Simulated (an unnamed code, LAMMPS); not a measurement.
# Gaps and forces of Al2O3 with crystalline order left by the classical run (115 atoms) up the ladder of functionals, part 4 of 4

Aim: see how levels and forces of Al2O3 with crystalline order left by the classical run (115 atoms) change from semilocal to hybrid functionals, and at what cost.

unnamed code; Kohn-Sham DFT, PBE, PAW (set soft_2), plane waves.

The cell: 46 Al and 69 O. The quench rate of 25 K/ps far exceeds what a furnace or splat quench reaches. The network of bonds at the start is that of the classical potential that made the cell. Only the Γ point is sampled, in a cell whose shortest periodic width is 11 Å.

So far. Step 9 (Functional PBEsol): Forces differ from the reference by 33 meV/Å r.m.s., 3.5 % of their size; the pressure by -4.1 GPa and the gap by -0.10 eV. Step 10 (Functional B3LYP): Forces differ from the reference by 115 meV/Å r.m.s., 12 % of their size; the pressure by -3.3 GPa and the gap by +2.1 eV. It took 3.7 min and 16 cycles; the reference's time can't be set against it, since the two runs asked for unlike analyses.

## 12. The reference in detail (continued)

Valence density in the bc plane at fractional x = 0.011, with atoms of Al and O within 0.2 Å of it. It is the smooth field of the valence electrons, not physical close to the nuclei.

Ten even steps from '_' (0.0 e/Å³) to '@' (6.4 e/Å³), each cell a mean:
```
____________________..++%%**::__________________..::..______
____________________..==##++..________________..==##++..____
__________......______......__________________..==##==..____
________--##**::________________________________......______
________--@@%%--________________..----::____________________
________..--::..________________--%%@@++..__________________
::______________________________::**##--________________..--
**::________________....__________....________________..++@@
++::______________..++##==..__________________________..==%%
..________________..##@@**..________________..__________....
____________________::--::______________..==++--..__________
____..::--..____________________________::**@@++..__________
____--%%@@==..__________________________..::--::____________
____::**##--________________::==--..________________________
______....________________..++@@**::________________________
__________________________..--++==..________________________
______________________________..____________________________
______________::====..__________________..__________________
____________..++@@@@--______________..--==::________________
______________::++++..______________..**@@++..______________
____....________..__________________..--++--________________
__::****::__________________________________________________
__--##%%--__________________________________________________
__..::::..____________..::::________________________________
```
Columns run along b (10.6 Å), rows up along c (10.6 Å). Atoms in or near the plane, at fractional coordinates: Al at (0.93, 0.05), Al at (0.24, 0.99), Al at (0.57, 0.59), Al at (0.12, 0.24), Al at (0.14, 0.64), O at (0.29, 0.22), O at (0.19, 0.82), O at (0.09, 0.07), O at (0.51, 0.38), O at (0.41, 0.96), O at (0.13, 0.46), O at (0.67, 0.17), O at (0.37, 0.61), O at (0.60, 0.75) and more.

Mean Löwdin charges: Al +1.37, O -0.84 e (they miss 0.85 % of the electrons, so they add up to more than the cell's charge).

## 13. Local order

These statistics describe the geometry on which the runs were made.

Density 3.24 g/cm³, 10.44 Å³ an atom.

g(r), total and by pair (bins of 0.2 Å):

```tsv
r (Å)	total	O-O	O-Al	Al-Al
1.60	0.76	0.00	1.58	0.00
1.80	3.14	0.00	6.55	0.00
2.00	0.65	0.00	1.35	0.00
2.20	0.07	0.00	0.15	0.00
2.40	0.21	0.30	0.19	0.08
2.60	1.01	2.33	0.18	0.58
2.80	1.81	4.01	0.17	1.76
3.00	1.35	1.98	0.39	2.81
3.20	1.10	0.59	0.99	2.60
3.40	0.91	0.42	1.27	0.91
3.60	0.81	0.43	1.16	0.62
3.80	0.70	0.43	0.99	0.41
4.00	0.81	0.44	1.19	0.50
4.20	1.07	0.48	1.61	0.77
4.40	1.25	0.77	1.78	0.75
4.60	1.17	1.40	1.01	1.16
4.80	1.12	1.79	0.68	1.00
5.00	0.94	1.36	0.59	1.04
5.20	0.88	1.26	0.50	1.17
```

Bonds by pair of elements; cutoffs follow the first minimum of g(r), held within bounds set by covalent radii, and pairs that aren't listed don't count as bonded:

```tsv
pair A-B	cutoff (Å)	bonds	mean length (Å)	spread (Å)	shortest (Å)	B about A	A about B
O-Al	2.48	215	1.83	0.155	1.61	3.12	4.67
```

How many atoms have how many bonded neighbours:

```tsv
element	mean	2	3	4	5	6
Al	4.67	0	0	25	11	10
O	3.12	7	47	15	0	0
```

Oxygen atoms by the number of network formers (Si, P, Ge, B, Al, As, Ga) bound to them:

```tsv
network formers bound to O	O atoms	per cent
0	0	0
1	0	0
2	7	10.1
3	47	68.1
4	15	21.7
```

Network units: each former by its oxygen neighbours and how many of them bridge to another former:

```tsv
former	O neighbours	bridging O	atoms
Al	4	4	25
Al	5	5	11
Al	6	6	10
```

Rings of the network by King's shortest-path rule, up to 12 atoms, one path for each pair of neighbours; H, halogens, alkali and alkaline-earth atoms are left out, and the last column divides by all other atoms, bonded or not:

```tsv
ring size (atoms)	rings	per network atom
4	43	0.374
6	99	0.861
8	94	0.817
10	7	0.061
12	3	0.026
```

First main peaks of g(r), for some of the pairs, lie near 2.8 Å (O-O), 1.8 Å (O-Al) and 3.0 Å (Al-Al). With the cutoffs above, 54 % of Al atoms have 4 and 68 % of O atoms have 3 bonded neighbours. 10 % of the oxygens bridge two formers (Al) and 0 % are non-bridging; 68 % join three; 22 % join four. The commonest Al unit has 4 oxygens, 4 of them shared with other formers (25 of 46 atoms). Rings of 6 atoms are the most common (40 % of those counted); sizes run from 4 to 12, where the search stops.

A closer look about O111, which has 2 bonded neighbours where the commonest count for O is 3: 13 atoms, nearest first, numbered in the order of the input, with positions taken from that point.

```tsv
atom	x	y	z	distance (Å)	bonds	Löwdin charge (e)	Fx	Fy	Fz (eV/Å)
O111	0.00	0.00	0.00	0.00	2	-0.90	0.47	2.30	-0.93
Al19	0.00	-1.49	0.61	1.61	4	1.38	-1.82	-1.70	-0.28
Al5	-0.23	1.41	-0.87	1.67	4	1.40	0.15	0.65	1.12
O56	1.35	-2.32	0.02	2.68	3	-0.87	0.33	0.98	0.93
O86	-1.84	2.01	-0.25	2.74	3	-0.85	-1.01	0.18	-0.30
O97	-0.42	-1.53	2.32	2.81	3	-0.84	0.53	0.02	0.59
O67	-1.39	-2.46	-0.19	2.83	3	-0.82	0.88	0.39	-0.37
O91	-0.18	1.44	-2.64	3.02	3	-0.87	0.82	-0.58	0.17
O55	-1.99	-0.57	-2.24	3.05	3	-0.84	-0.59	-1.63	1.48
O107	0.54	2.94	-0.62	3.06	2	-0.89	0.04	-2.64	-1.03
O80	3.21	0.02	-0.03	3.21	3	-0.84	0.23	1.39	0.11
O68	-2.33	0.48	2.18	3.23	3	-0.84	0.10	-0.59	0.74
Al28	-3.07	1.25	0.81	3.41	4	1.41	1.66	0.24	-0.21
```

The column of bonds counts only the pairs O-Al within 2.48 Å; other neighbours, such as metal atoms beside each other in a compound, aren't counted, and periodic images can show an atom twice.

## 14. What came out

```json
{
  "free energy per atom": "-556.7614 eV/atom",
  "pressure": "13.69 GPa",
  "r.m.s. force component": "0.9614 eV/Å",
  "gap (highest filled to lowest empty level)": "3.607 eV",
  "wall time of the 8 DFT runs": "27 min"
}
```

What this shows: In order of size, the gap is 3.48 eV (LDA), 3.51 eV (PBEsol), 3.61 eV (PBE), 4.21 eV (r2SCAN), 5.31 eV (HSE06), 5.71 eV (B3LYP) and 6.07 eV (PBE0). Among the changes of functional, dispersion, potentials or spin set against this reference that can be judged, functional B3LYP moves the forces most, by 115 meV/Å r.m.s. (12 %). Left aside here: functional HSE06, support functions (97 meV/Å). The gap changes by +1.71 eV with HSE06.

Between filled and empty levels lie 3.61 eV (at Γ alone); a semilocal functional tends to put such gaps too low. In a disordered cell it changes from sample to sample, and tail or defect levels can set it. With the cutoffs above, 54 % of Al atoms have 4 and 68 % of O atoms have 3 bonded neighbours. 10 % of the oxygens bridge two formers (Al) and 0 % are non-bridging; 68 % join three; 22 % join four.

Caveats: The force components of 0.96 eV/Å r.m.s. reflect the temperature of the frame as well as the gap between the generating potential and DFT. The stress is far from hydrostatic: its diagonal is 17.0, 14.6, 9.4 GPa, compression counted positive. The classical run held zero pressure, yet DFT finds 14 GPa in this frame, which points to a density or bond lengths far off those of this functional.

Calculation beside experiment:

```tsv
quantity	measured	this cell	difference	method of the measurement
density	3.05 g/cm³	3.24 g/cm³	+6.3 %	mass density measurement
number of O about Al	4.73	4.67	-1.2 %	27Al MAS NMR
```

The cell differs from the measured neighbour counts by up to 1.2 % and density by up to 6.3 %. The density was fixed when the cell was made, not found by DFT. The network comes from the model that made the cell; DFT did not move the atoms, so distances and counts test that model. Our coordination numbers hang on a cutoff, and experiments count neighbours in their own ways.

Measured cost of this study's runs, whether or not they are used above (Al2O3, 115 atoms), on shared hosts:

| program | run | level | k-mesh | cutoff | hardware | wall time |
| --- | --- | --- | --- | --- | --- | --- |
| unnamed code | SCF and DOS | PBE | 1×1×1 | 420 eV | 4 threads of Intel Xeon Platinum 8259CL at 2.50GHz (Skylake/Cascade Lake) | 20 s |
| unnamed code | SCF and DOS | HSE06 | 1×1×1 | 420 eV | 4 threads of Intel Xeon Platinum 8259CL at 2.50GHz (Skylake/Cascade Lake) | 3.7 min |
| unnamed code | SCF and DOS | r2SCAN | 1×1×1 | 500 eV | 4 threads of Intel Xeon Platinum 8259CL at 2.50GHz (Skylake/Cascade Lake) | 39 s |
| unnamed code | SCF and DOS | LDA | 1×1×1 | 420 eV | 4 threads of Intel Xeon Platinum 8259CL at 2.50GHz (Skylake/Cascade Lake) | 15 s |
| unnamed code | SCF and DOS | HSE06, medium-accuracy support functions | 1×1×1 | 464 eV | 4 threads of Intel Xeon Platinum 8259CL at 2.50GHz (Skylake/Cascade Lake) | 14 min |
| unnamed code | SCF and DOS | PBE0 | 1×1×1 | 420 eV | 4 threads of Intel Xeon Platinum 8259CL at 2.50GHz (Skylake/Cascade Lake) | 3.8 min |
| unnamed code | SCF and DOS | PBEsol | 1×1×1 | 420 eV | 4 threads of Intel Xeon Platinum 8259CL at 2.50GHz (Skylake/Cascade Lake) | 16 s |
| unnamed code | SCF and DOS | B3LYP | 1×1×1 | 420 eV | 4 threads of Intel Xeon Platinum 8259CL at 2.50GHz (Skylake/Cascade Lake) | 3.7 min |

[Logs are printed without paths, hosts, clocks, repeated set-up lines and the standing remarks that a program may print on its own settings, such as how far it seeks lower states.]

[Hosts, paths, dates, database ids (printed as entryN), source tags and the programs' standing remarks are cut or masked in the printed files.]
